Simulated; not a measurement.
# λ, α²F and ρ(T) of MnW2 in the C11b ordering

Aim: how strongly do electrons couple to phonons in MnW2 in the C11b ordering, and what resistivity does that give?

Program: an electronic-structure code. Level of theory: DFT PBE, scalar-relativistic, plane waves, PAW. Results are calculated unless marked as measured.

Most raw output is cut from this account.

The structure was built from a prototype and need not be the compound's stable phase.

## (1) The starting structure

Symmetry: I4/mmm, No. 139, tetragonal system. Conventional cell: a = 3.078 Å, b = 3.078 Å, c = 9.235 Å, α = 90.00°, β = 90.00°, γ = 90.00°. Nearest to Mn lie 8 W at 2.67 Å. W has 4 Mn at 2.67 Å and 4 W at 2.67 Å nearest. Farther neighbours are not listed.

## (2) Rough relaxation

Large forces or a large pressure at the start call for a first relaxation with loose thresholds.

The input, input.yaml:

```yaml
crystal:
  lattice:
    - [3.0783, 0.0, 0.0]
    - [0.0, 3.0783, 0.0]
    - [1.53915, 1.53915, 4.61745]
  atoms:
    - { symbol: Mn, position: [0.0, 0.0, 0.0], spin: 1.2 }
    - { symbol: W, position: [0.66666667, 0.66666667, 0.66666667] }
    - { symbol: W, position: [0.33333333, 0.33333333, 0.33333333] }
kpoints:
  mp_grid: { grid: [6, 6, 6] }
hamiltonian:
  xc: pbe
scf:
  occupations: { method: gaussian, width: 0.1 }
output:
  forces: true
  stress: true
  eigenvalues: true
  populations: true
magnetization:
  spin_polarized: true
relax:
  adjacent_minimum: "off"
  f_tol: 0.05
  max_steps: 80
  cell: { stress_tol: 0.5 }
```

Command:

```sh
$ dft run input.yaml --threads 4 --pin off --max-ram 8192MiB --backend cpu --events-out ev --progress --plain --runs-dir out
```

It took 6.4 s on 4 threads of Arm Neoverse V2, shared host; peak memory 0.39 GiB.

Step by step:

| step | energy less that of the first step (eV) | largest force component (eV/Å) | pressure (GPa) | volume (Å³) |
| --- | --- | --- | --- | --- |
| 1 | 0.0000 | 1.0189 | 1.13 | 43.75 |
| 2 | 0.0112 | 1.0620 | -1.94 | 44.15 |
| 3 | -0.0492 | 0.0500 | -0.27 | 43.89 |
| 4 | -0.0494 | 0.0139 | 0.12 | 43.84 |
| 5* | -0.0495 | 0.0138 | 0.12 | 43.84 |

Relaxation steps marked * repeat the geometry before them on a plane-wave basis chosen anew for their cell, so energy and pressure can jump there. Relaxation step 2 was tried and not accepted.

Forces are held to the 16 operations that the run works with; a distortion that breaks them can't arise in this run.

| conventional cell, symmetrised | before | after | change |
| --- | --- | --- | --- |
| a (Å) | 3.078 | 3.104 | +0.8 % |
| b (Å) | 3.078 | 3.104 | +0.8 % |
| c (Å) | 9.235 | 9.099 | -1.5 % |
| volume (Å³/atom) | 14.58 | 14.61 | +0.2 % |

The atoms that moved most (Å, as changes of fractional coordinates times the final cell):

| atom | dx | dy | dz | length |
| --- | --- | --- | --- | --- |
| W2 | 0.000 | 0.000 | 0.036 | 0.036 |
| W3 | 0.000 | 0.000 | -0.036 | 0.036 |

Final coordinates:

```cif
data_structure
_symmetry_space_group_name_H-M 'P 1'
_symmetry_Int_Tables_number 1
_cell_length_a 3.1042
_cell_length_b 3.1042
_cell_length_c 5.0511
_cell_angle_alpha 72.105
_cell_angle_beta 72.105
_cell_angle_gamma 90.000
_cell_volume 43.84
loop_
_atom_site_label
_atom_site_type_symbol
_atom_site_fract_x
_atom_site_fract_y
_atom_site_fract_z
_atom_site_occupancy
Mn1 Mn 0.00000 0.00000 0.00000 1
W2 W 0.66267 0.66267 0.67466 1
W3 W 0.33733 0.33733 0.32534 1
```

This step gave:

```yaml
magnetization: 1.117 μB
absolute_magnetization: 1.618 μB
site_moments: 1.341, -0.06970, -0.06970 μB
pressure: 0.1174 GPa
volume_per_atom: 14.61 Å³
metallic_on_mesh: yes
gap_on_the_k_mesh: 0 eV
```

The largest force is now 0.014 eV/Å and the largest stress component 0.30 GPa.

## (3) Relaxing cell and atoms

Lattice constant and positions set the bands and the force constants, so the cell is relaxed first.

The input, input.yaml:

```yaml
crystal:
  lattice:
    - [3.1041734408, 0.0, 0.0]
    - [0.0, 3.1041734408, 0.0]
    - [1.5520867204, 1.5520867204, 4.5492661711]
  atoms:
    - { symbol: Mn, position: [0.0, 0.0, 0.0], spin: 1.47 }
    - { symbol: W, position: [0.6626723608, 0.6626723608, 0.6746552785] }
    - { symbol: W, position: [0.3373276392, 0.3373276392, 0.3253447215] }
kpoints:
  mp_grid: { grid: [10, 10, 10] }
hamiltonian:
  xc: pbe
scf:
  occupations: { method: gaussian, width: 0.1 }
output:
  forces: true
  stress: true
  eigenvalues: true
  populations: true
  write_density: true
  write_potential: true
  elf: true
  volumetric_format: npy
magnetization:
  spin_polarized: true
relax:
  adjacent_minimum: "off"
  f_tol: 0.005
  max_steps: 80
  cell: { stress_tol: 0.05 }
```

Run time: 17 s. Hardware: 4 threads; peak memory 0.52 GiB.

Relaxation path:

| step | energy less that of the first step (eV) | largest force component (eV/Å) | pressure (GPa) | volume (Å³) |
| --- | --- | --- | --- | --- |
| 1 | 0.0000 | 0.0481 | -0.33 | 43.84 |
| 2 | -0.0003 | 0.0025 | 0.17 | 43.72 |
| 3 | -0.0004 | 0.0109 | -0.05 | 43.76 |
| 4 | -0.0004 | 0.0004 | 0.01 | 43.76 |
| 5 | -0.0003 | 0.0004 | 0.01 | 43.76 |

The log counts 1 steps on a newly chosen plane-wave basis, not all of them marked here; energy and pressure can jump at such steps.

```
conventional cell, symmetrised  before  after  change
                         a (Å)   3.104  3.099  -0.2 %
                         b (Å)   3.104  3.099  -0.2 %
                         c (Å)   9.099  9.110  +0.1 %
              volume (Å³/atom)   14.61  14.59  -0.2 %
```

Final coordinates:

```cif
data_structure
_symmetry_space_group_name_H-M 'P 1'
_symmetry_Int_Tables_number 1
_cell_length_a 3.0994
_cell_length_b 3.0994
_cell_length_c 5.0548
_cell_angle_alpha 72.147
_cell_angle_beta 72.147
_cell_angle_gamma 90.000
_cell_volume 43.76
loop_
_atom_site_label
_atom_site_type_symbol
_atom_site_fract_x
_atom_site_fract_y
_atom_site_fract_z
_atom_site_occupancy
Mn1 Mn 0.00000 0.00000 0.00000 1
W2 W 0.66234 0.66234 0.67532 1
W3 W 0.33766 0.33766 0.32468 1
```

This step gave:

* magnetization: 0.9079 μB
* absolute magnetization: 1.498 μB
* site moments: 1.185, -0.08568, -0.08568 μB
* pressure: 0.007448 GPa
* volume per atom: 14.59 Å³

Spin density in the ac plane of the conventional cell at fractional y = 0.000, with atoms of Mn and W within 0.2 Å of it.

Values in e/Å³, 24 rows by 14 columns, each cell a mean:
```
1.6 1.1 0.5 0.2 0.1 0.0 0.0 0.0 0.0 0.0 0.1 0.3 0.6 1.2
0.5 0.3 0.1 0.0 0.0 0.0 0.0 0.0 0.0 0.0 0.0 0.1 0.2 0.3
0.1 0.0 0.0 0.0 0.0 0.0 0.0 0.0 0.0 0.0 0.0 0.0 0.0 0.1
0.0 0.0 0.0 0.0 0.0 0.0 0.0 0.0 0.0 0.0 0.0 0.0 0.0 0.0
0.0 0.0 0.0 0.0 0.0 0.0 0.0 0.0 0.0 0.0 0.0 0.0 0.0 0.0
0.0 0.0 0.0 0.0 0.0 0.0 0.0 0.0 0.0 0.0 0.0 0.0 0.0 0.0
0.0 0.0 0.0 0.0 0.0 0.0 0.0 0.0 0.0 0.0 0.0 0.0 0.0 0.0
0.0 0.0 0.0 0.0 0.0 0.0 0.0 0.0 0.0 0.0 0.0 0.0 0.0 0.0
0.0 0.0 0.0 0.0 0.0 0.0 0.0 0.0 0.0 0.0 0.0 0.0 0.0 0.0
0.0 0.0 0.0 0.0 0.0 0.0 0.0 0.0 0.0 0.0 0.0 0.0 0.0 0.0
0.0 0.0 0.0 0.0 0.0 0.0 0.0 0.0 0.0 0.0 0.0 0.0 0.0 0.0
0.0 0.0 0.0 0.0 0.0 0.0 0.0 0.0 0.0 0.0 0.0 0.0 0.0 0.0
0.0 0.0 0.0 0.0 0.0 0.0 0.0 0.0 0.0 0.0 0.0 0.0 0.0 0.0
0.0 0.0 0.0 0.0 0.0 0.0 0.0 0.0 0.0 0.0 0.0 0.0 0.0 0.0
0.0 0.0 0.0 0.0 0.0 0.0 0.0 0.0 0.0 0.0 0.0 0.0 0.0 0.0
0.0 0.0 0.0 0.0 0.0 0.0 0.0 0.0 0.0 0.0 0.0 0.0 0.0 0.0
0.0 0.0 0.0 0.0 0.0 0.0 0.0 0.0 0.0 0.0 0.0 0.0 0.0 0.0
0.0 0.0 0.0 0.0 0.0 0.0 0.0 0.0 0.0 0.0 0.0 0.0 0.0 0.0
0.0 0.0 0.0 0.0 0.0 0.0 0.0 0.0 0.0 0.0 0.0 0.0 0.0 0.0
0.0 0.0 0.0 0.0 0.0 0.0 0.0 0.0 0.0 0.0 0.0 0.0 0.0 0.0
0.0 0.0 0.0 0.0 0.0 0.0 0.0 0.0 0.0 0.0 0.0 0.0 0.0 0.0
0.2 0.1 0.0 0.0 0.0 0.0 0.0 0.0 0.0 0.0 0.0 0.0 0.1 0.1
0.9 0.6 0.2 0.1 0.0 0.0 0.0 0.0 0.0 0.0 0.1 0.1 0.3 0.7
2.1 1.5 0.8 0.3 0.1 0.0 0.0 0.0 0.0 0.0 0.1 0.4 1.0 1.7
```
Columns run along a (3.1 Å), rows up along c (9.1 Å), edges of the conventional cell, whose origin can differ from the input's. Atoms in or near the plane, at fractional coordinates: Mn at (0.00, 0.00), W at (0.00, 0.34), W at (0.00, 0.66).

Valence density in the ac plane of the conventional cell at fractional y = 0.000, with atoms of Mn and W within 0.2 Å of it. It is the smooth field of the valence electrons, not physical close to the nuclei.

Ten steps, logarithmic in the rise over the least value, from '0' (0 e/Å³) to '9' (24 e/Å³), each cell a mean:
```
98641000002478
55310000001245
11000000000001
00000000000000
00000000000000
33211000001123
65532000012456
66652100013566
66642000013566
55431000001345
22110000000112
00000000000000
11000000000001
43210000001233
66542000012456
66652100013566
66642100013566
54421000011345
11110000000111
00000000000000
00000000000000
22110000000122
76521000001357
99741000002589
```
Columns run along a (3.1 Å), rows up along c (9.1 Å), edges of the conventional cell, whose origin can differ from the input's. Atoms in or near the plane, at fractional coordinates: Mn at (0.00, 0.00), W at (0.00, 0.34), W at (0.00, 0.66).

ELF in the ac plane of the conventional cell at fractional y = 0.000, with atoms of Mn and W within 0.2 Å of it. It is the smooth field of the valence electrons, not physical close to the nuclei.

Ten even steps from '_' (0.15) to '@' (0.87), each cell a mean:
```
%%%%++..____::--::____::**%%
--::..__..::------::....::::
____..::--------------::____
::::--====----::----====--::
....::--==============--::..
::::..::::====++==--::....::
****++--..::--==--....==****
__--**++..__::--..__::****::
::==##++..__..::..__::****--
****++::....::--::....--++**
........::--------::::......
::::----==----------==--::::
....::::--------------::....
----::....::------::....::--
++****==....::--::__..++****
__--**++..__..::..__::****::
--++**==....::--::..::++**==
++++--::..--==++==::..::==++
____..::--==========--::..__
::::--======------======--::
....::--==----::----==--::..
______..::----------::..____
**++--..__..----::..__..==++
@@@@**::____::::..____--##@@
```
Columns run along a (3.1 Å), rows up along c (9.1 Å), edges of the conventional cell, whose origin can differ from the input's. Atoms in or near the plane, at fractional coordinates: Mn at (0.00, 0.00), W at (0.00, 0.34), W at (0.00, 0.66).

The largest force is now 4.3e-4 eV/Å and the largest stress component 0.011 GPa.

## (4) Relaxing tightly for phonons

Residual forces and stress shift phonon frequencies, so the cell is relaxed again, with tight thresholds and the mesh and smearing of this input.

The input, input.yaml:

```yaml
crystal:
  lattice:
    - [3.0994361875, 0.0, 0.0]
    - [0.0, 3.0994361875, 0.0]
    - [1.5497180937, 1.5497180937, 4.5549927359]
  atoms:
    - { symbol: Mn, position: [0.0, 0.0, 0.0], spin: 1.3 }
    - { symbol: W, position: [0.6623395646, 0.6623395646, 0.6753208709] }
    - { symbol: W, position: [0.3376604354, 0.3376604354, 0.3246791291] }
kpoints:
  mp_grid: { grid: [10, 10, 10] }
hamiltonian:
  xc: pbe
scf:
  occupations: { method: gaussian, width: 0.15 }
output:
  forces: true
  stress: true
  eigenvalues: true
  populations: true
magnetization:
  spin_polarized: true
relax:
  adjacent_minimum: "off"
  f_tol: 0.001
  max_steps: 60
  cell: { stress_tol: 0.01 }
```

Wall time 17 s (4 threads); peak memory 0.52 GiB.

Little changed from the start: no atom moved by 0.005 Å and no cell edge by 0.1 %.

This step gave:

```yaml
magnetization: 0.9242 μB
absolute_magnetization: 1.507 μB
site_moments: 1.198, -0.08451, -0.08451 μB
pressure: 9.85e-5 GPa
```

The largest force is now 4.2e-4 eV/Å and the largest stress component 2.9e-4 GPa, small enough for phonons.

## (5) Phonons by linear response: q 2×2×2, k 6×6×6

Before any scattering is computed, the phonons show whether the structure is a minimum.

The input, input.yaml:

```yaml
crystal:
  lattice:
    - [3.1006659256, 0.0, 0.0]
    - [0.0, 3.1006659256, 0.0]
    - [1.5503329628, 1.5503329628, 4.5532399858]
  atoms:
    - { symbol: Mn, position: [0.0, 0.0, 0.0], spin: 1.32 }
    - { symbol: W, position: [0.6623873627, 0.6623873627, 0.6752252746] }
    - { symbol: W, position: [0.3376126373, 0.3376126373, 0.3247747254] }
kpoints:
  mp_grid: { grid: [6, 6, 6] }
hamiltonian:
  xc: pbe
scf:
  occupations: { method: gaussian, width: 0.15 }
output:
  eigenvalues: true
  populations: true
magnetization:
  spin_polarized: true
phonons:
  method: dfpt
  qmesh: [2, 2, 2]
  temperatures: { t_max: 1000, t_step: 50 }
  qpath:
    path:
      - [[0.0, 0.0, 0.0], [0.5, 0.5, 0.5], [0.5, 0.5, 0.75], [0.5, 0.0, 0.5], [0.0, 0.0, 0.0], [0.0, 0.0, 0.5], [0.44203326, 0.0, 0.72101663]]
      - [[0.55796674, 0.0, 0.27898337], [0.0, 0.0, 0.0]]
      - [[0.5, 0.5, 0.5], [0.55796674, 0.44203326, 0.5]]
      - [[0.44203326, 0.44203326, 0.94203326], [0.0, 0.0, 0.5]]
    npoints: 10
```

Elapsed: 67 s, on 4 threads; peak memory 0.91 GiB; 4.3 min of CPU time.

Numbers from this step:

```
magnetization                                                                  : 1.105 μB
absolute magnetization                                                         : 1.585 μB
site moments                                                                   : 1.318, -0.06584, -0.06584 μB
zero point energy                                                              : 0.08082 eV/cell
share of imaginary modes in the plain interpolation between solved wavevectors : 0
highest frequency, solved or plainly interpolated                              : 235.6 cm⁻¹
Debye temperature (second moment)                                              : 282 K
```

Solved on the 2×2×2 mesh alone; all other wavevectors are interpolated. Phonon branches along the path, in cm⁻¹:

| point | branch 1 | branch 2 | branch 3 | branch 4 | branch 5 | branch 6 | branch 7 | branch 8 | branch 9 |
| --- | --- | --- | --- | --- | --- | --- | --- | --- | --- |
| Γ | 0 | 0 | 0 | 132 | 132 | 162 | 162 | 202 | 235 |
| halfway | 81 | 93 | 116 | 131 | 152 | 158 | 163 | 200 | 224 |
| X | 92 | 119 | 132 | 136 | 166 | 167 | 189 | 200 | 202 |
| halfway | 96 | 121 | 122 | 145 | 162 | 163 | 192 | 200 | 201 |
| P | 108 | 108 | 124 | 155 | 155 | 159 | 197 | 197 | 202 |
| halfway | 98 | 107 | 129 | 132 | 133 | 172 | 183 | 191 | 220 |
| N | 82 | 91 | 106 | 120 | 140 | 161 | 187 | 188 | 234 |
| halfway | 66 | 79 | 116 | 120 | 130 | 152 | 154 | 202 | 234 |
| Γ | 0 | 0 | 0 | 132 | 132 | 162 | 162 | 202 | 235 |
| halfway | 38 | 38 | 83 | 116 | 116 | 166 | 166 | 177 | 233 |
| M | 72 | 72 | 87 | 87 | 135 | 144 | 170 | 170 | 223 |
| halfway | 75 | 86 | 97 | 102 | 141 | 159 | 164 | 181 | 223 |
| S | 78 | 87 | 107 | 114 | 146 | 160 | 180 | 200 | 227 |
| jump to S0 | 78 | 87 | 107 | 114 | 146 | 160 | 180 | 200 | 227 |
| halfway | 69 | 87 | 117 | 120 | 133 | 148 | 155 | 208 | 232 |
| Γ | 0 | 0 | 0 | 132 | 132 | 162 | 162 | 202 | 235 |
| jump to X | 92 | 119 | 132 | 136 | 166 | 167 | 189 | 200 | 202 |
| halfway | 92 | 119 | 132 | 136 | 160 | 172 | 188 | 201 | 201 |
| R | 95 | 120 | 131 | 134 | 153 | 176 | 184 | 201 | 203 |
| jump to G | 95 | 120 | 131 | 134 | 153 | 176 | 184 | 201 | 203 |
| halfway | 89 | 102 | 110 | 121 | 142 | 144 | 180 | 181 | 219 |
| M | 72 | 72 | 87 | 87 | 135 | 144 | 170 | 170 | 223 |

Lowest modes at the softest wavevector of the mesh. Modes at q = (0.000, 0.000, 0.500), with each element's share of the kinetic energy:

```
mode  frequency (cm⁻¹)  Mn %  W %
   1              72.5     0  100
   2              72.5     0  100
   3              86.6    18   82
   4              86.6    18   82
   5             134.8     1   99
   6             144.2     0  100
```

Displacements in mode 2 (72.5 cm⁻¹), the largest set to 1, in the home cell (x, y, z of the real part, then of the imaginary part):
```
Mn1  0.00  0.00  0.00  0.00  0.00  0.00
W2  -1.00  0.72  0.00 -0.02 -0.02  0.00
W3  -1.00  0.72  0.00 -0.02 -0.02  0.00
```

Displacements in mode 4 (86.6 cm⁻¹), the largest set to 1, in the home cell (x, y, z of the real part, then of the imaginary part):
```
Mn1  0.17  1.00  0.00  0.03  0.00  0.00
W2  -0.14 -0.82  0.00 -0.02  0.00  0.00
W3   0.14  0.82  0.00  0.02  0.00  0.00
```

Among the solved wavevectors the lowest mode, translations apart, is 72.5 cm⁻¹, so these are real on this k mesh.

## (6) Electron–phonon run: q 2×2×2, k 6×6×6, scattering 8×8×8

The cheapest meshes give a first estimate and the cost of a run.

Edit input.yaml of step 5 so:

```diff
@@ -31 +31,5 @@
     npoints: 10
+  electrical_resistivity:
+    mesh: [8, 8, 8]
+    temperatures: [20.0, 50.0, 77.0, 100.0, 150.0, 200.0, 300.0, 400.0, 600.0, 800.0]
+  electron_occupations: "off"
```

It took 2.6 min on 4 threads; peak memory 0.95 GiB; 9.6 min of CPU time.

Numbers from this step:

```yaml
resistivity_at_300_k: 23.17 μΩ cm, mean of the axes
resistivity_times_mean_free_path: 7.189, 7.189, 6.87 × 10⁻¹⁶ Ω m² (xx, yy, zz)
coupling_constant_lambda_spin_up: 1.734
coupling_constant_lambda_spin_down: 0.517
log_mean_phonon_energy_omega_log_spin_up: 14.41 meV
log_mean_phonon_energy_omega_log_spin_down: 16.23 meV
density_of_states_at_the_fermi_level_spin_up: 2.447 states/eV a spin and cell
density_of_states_at_the_fermi_level_spin_down: 0.792 states/eV a spin and cell
transport_coupling_constant_lambda_tr_spin_up: 1.692, 1.692, 1.748 (xx, yy, zz)
transport_coupling_constant_lambda_tr_spin_down: 0.4959, 0.4959, 0.4935 (xx, yy, zz)
drude_plasma_energy_spin_up: 3.892, 3.892, 4.216 eV (xx, yy, zz)
drude_plasma_energy_spin_down: 4.327, 4.327, 4.484 eV (xx, yy, zz)
```

Phonon-limited, linearised Boltzmann equation on a 8x8x8 mesh. The resistivity by temperature; values in μΩ cm:

```csv
temperature (K),along x,along z
20,0.0239,0.0226
50,1.16,1.05
77,3.48,3.14
100,5.75,5.19
150,10.6,9.58
200,15.2,13.7
300,23.9,21.6
400,32.5,29.3
600,49.3,44.3
800,65.8,59.2
```

By its own test the run is not converged in the mesh. λ = 1.44 and 23.2 μΩ cm at 300 K. The run's own test puts 135 % between its two finest meshes on the component of the resistivity at 300 K that moves most, so it is not converged.

## (7) Resistivity: q 2×2×2, k 8×8×8, scattering 12×12×12

The next rung changes the k mesh of the density and its response; the scattering mesh, which samples the Fermi surface.

Edit input.yaml of step 6 so:

```diff
@@ -10,3 +10,3 @@
 kpoints:
-  mp_grid: { grid: [6, 6, 6] }
+  mp_grid: { grid: [8, 8, 8] }
 hamiltonian:
@@ -32,4 +32,3 @@
   electrical_resistivity:
-    mesh: [8, 8, 8]
+    mesh: [12, 12, 12]
     temperatures: [20.0, 50.0, 77.0, 100.0, 150.0, 200.0, 300.0, 400.0, 600.0, 800.0]
-  electron_occupations: "off"
```

Wall time 5.5 min (4 threads); peak memory 2.4 GiB; 21 min of CPU time.

Numbers from this step:

```
magnetization                                     : 1.043 μB
absolute magnetization                            : 1.570 μB
site moments                                      : 1.284, -0.07402, -0.07402 μB
zero point energy                                 : 0.08251 eV/cell
highest frequency, solved or plainly interpolated : 236.3 cm⁻¹
Debye temperature (second moment)                 : 287 K
resistivity at 300 K                              : 19.66 μΩ cm, mean of the axes
resistivity times mean free path                  : 6.898, 6.898, 6.066 × 10⁻¹⁶ Ω m² (xx, yy, zz)
coupling constant λ, spin up                      : 1.51
coupling constant λ, spin down                    : 0.4593
log mean phonon energy ħω_log, spin up            : 16.09 meV
log mean phonon energy ħω_log, spin down          : 17 meV
density of states at the Fermi level, spin up     : 2.552 states/eV a spin and cell
density of states at the Fermi level, spin down   : 0.7733 states/eV a spin and cell
transport coupling constant λ_tr, spin up         : 1.568, 1.568, 1.522 (xx, yy, zz)
transport coupling constant λ_tr, spin down       : 0.4494, 0.4494, 0.4425 (xx, yy, zz)
```

One curve a spin channel. Eliashberg function α²F against phonon energy:

```
phonon energy (meV)   α²F up  α²F tr up  α²F down  α²F tr down
                  2   2.5e-4     1.2e-4    3.2e-4       1.0e-4
                  4  0.00349    0.00249   0.00269      0.00129
                  6   0.0146     0.0142   0.00753      0.00620
                  8   0.0424     0.0470    0.0150       0.0142
                 10    0.140      0.144    0.0346       0.0303
                 12    0.722      0.633     0.158        0.130
                 14     1.49       1.34     0.304        0.296
                 16    0.796      0.834     0.200        0.197
                 18     1.32       1.47     0.418        0.395
                 20    0.522      0.586     0.219        0.200
                 22    0.514      0.619     0.301        0.348
                 24    0.976      0.966     0.300        0.307
                 26   0.0954      0.100    0.0371       0.0352
                 28    0.364      0.420     0.219        0.210
```

Resistivity, by row:

| T (K) | ρ_xx (μΩ cm) | ρ_yy | ρ_zz | ρ by Ziman's lowest order, mean | ρ by relaxation times, mean | within 2 % of the coarser mesh |
| --- | --- | --- | --- | --- | --- | --- |
| 20 | 0.01766 | 0.01766 | 0.0158 | 0.03162 | 0.02028 | no |
| 50 | 0.8819 | 0.8819 | 0.7577 | 1.12 | 0.8919 | no |
| 77 | 2.827 | 2.827 | 2.393 | 3.107 | 2.815 | no |
| 100 | 4.792 | 4.792 | 4.042 | 4.985 | 4.738 | no |
| 150 | 9.039 | 9.039 | 7.629 | 9.034 | 8.887 | no |
| 200 | 13.06 | 13.06 | 11.04 | 12.93 | 12.82 | no |
| 300 | 20.71 | 20.71 | 17.58 | 20.49 | 20.32 | no |
| 400 | 28.15 | 28.15 | 24 | 27.97 | 27.64 | no |
| 600 | 42.82 | 42.82 | 36.92 | 43.09 | 42.16 | no |
| 800 | 57.27 | 57.27 | 50.04 | 58.54 | 56.6 | no |

By its own test the run is not converged in the mesh. λ = 1.27 and 19.7 μΩ cm at 300 K, against 1.44 and 23.2 in the run with q 2×2×2, k 6×6×6, scattering 8×8×8 (-11.9 % and -15.1 %). By the run's own test λ of one spin channel moves by 19 % between its two finest scattering meshes.

[end of part 1 of 2]

[Logs are printed without paths, hosts, clocks, repeated set-up lines and the standing remarks that a program may print on its own settings, such as how far it seeks lower states.]

[Hosts, paths, dates, database ids (printed as entryN), source tags and the programs' standing remarks are cut or masked in the printed files.]
